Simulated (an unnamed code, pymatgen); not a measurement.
## Powder pattern of ZrOs5

Space group F-43m (no. 216), a = 7.2841 Å.

```
site  atom       x       y       z
 16e    Os  0.8759  0.3759  0.8759
  4d    Os     1/4     1/4     3/4
  4a    Zr       0       0       0
```

A made-up structure: cell and coordinates come from a PBE relaxation of a made-up starting structure.

Predict the lines for neutrons of λ = 1 Å, 0° to 70° (lines of intensity 1 or more), with isotropic B of 1.1 Å² (Os) and 1.39 Å² (Zr).

```tsv
2θ (°)	d (Å)	I	hkl
13.656	4.2055	9.6	111
22.390	2.5753	19.2	220
26.319	2.1963	100.0	311
27.512	2.1028	48.2	222
31.873	1.8210	9.0	400
34.820	1.6711	3.9	331
39.300	1.4869	11.1	422
41.792	1.4018	47.6	511, 333
45.697	1.2877	45.9	440
47.919	1.2312	4.1	531
51.460	1.1517	5.8	620
53.502	1.1108	19.8	533
54.171	1.0981	30.9	622
56.793	1.0514	3.2	444
58.708	1.0200	2.6	551, 711
61.817	0.9734	7.3	642
63.640	0.9483	38.4	731, 553
66.616	0.9105	9.0	800
```

The strongest lines are 311 at 26.32°, 222 at 27.51° and 511+333 at 41.79°. Calculated with pymatgen: kinematic powder neutron diffraction, constant wavelength, bound coherent scattering lengths of natural elements, Lorentz factor 1/(sin² θ cos θ), nuclear scattering alone.

Intensity goes as |F|² × multiplicity × Lorentz factor, with F = Σ b exp(−B s²) × Σ exp 2πi(hx + ky + lz) over the elements, s = sin θ/λ (b in fm):

| hkl | s (Å⁻¹) | Os: b·T × phase sum | Zr: b·T × phase sum | abs F | m | L | I |
| --- | --- | --- | --- | --- | --- | --- | --- |
| 311 | 0.228 | 10.11 × (5.62-9.69i) | 6.66 × (4.00) | 128.7 | 24 | 19.8 | 100.0 |
| 400 | 0.275 | 9.85 × (-12.00) | 6.45 × (4.00) | 92.4 | 6 | 13.8 | 9.0 |
| 444 | 0.476 | 8.34 × (-11.99) | 5.23 × (4.00) | 79.1 | 8 | 5.0 | 3.2 |

For 311, |F| is 56 % of what all atoms in phase would give; for 444 it is 42 %.

What the underlying runs cost (ZrOs5), all on 4 threads of AMD EPYC 7B13 (Zen 3), shared host:

| program | run | level | atoms | k-mesh | cutoff | wall time |
| --- | --- | --- | --- | --- | --- | --- |
| pymatgen | neutron powder pattern | – | – | – | – | 1.7 s |
| unnamed code | cell relaxation | PBE | 6 | 7×7×7 | 420 eV | 19 s |

[Logs are printed without paths, hosts, clocks, repeated set-up lines and the standing remarks that a program may print on its own settings, such as how far it seeks lower states.]

[A formula made up here can match a known compound.]
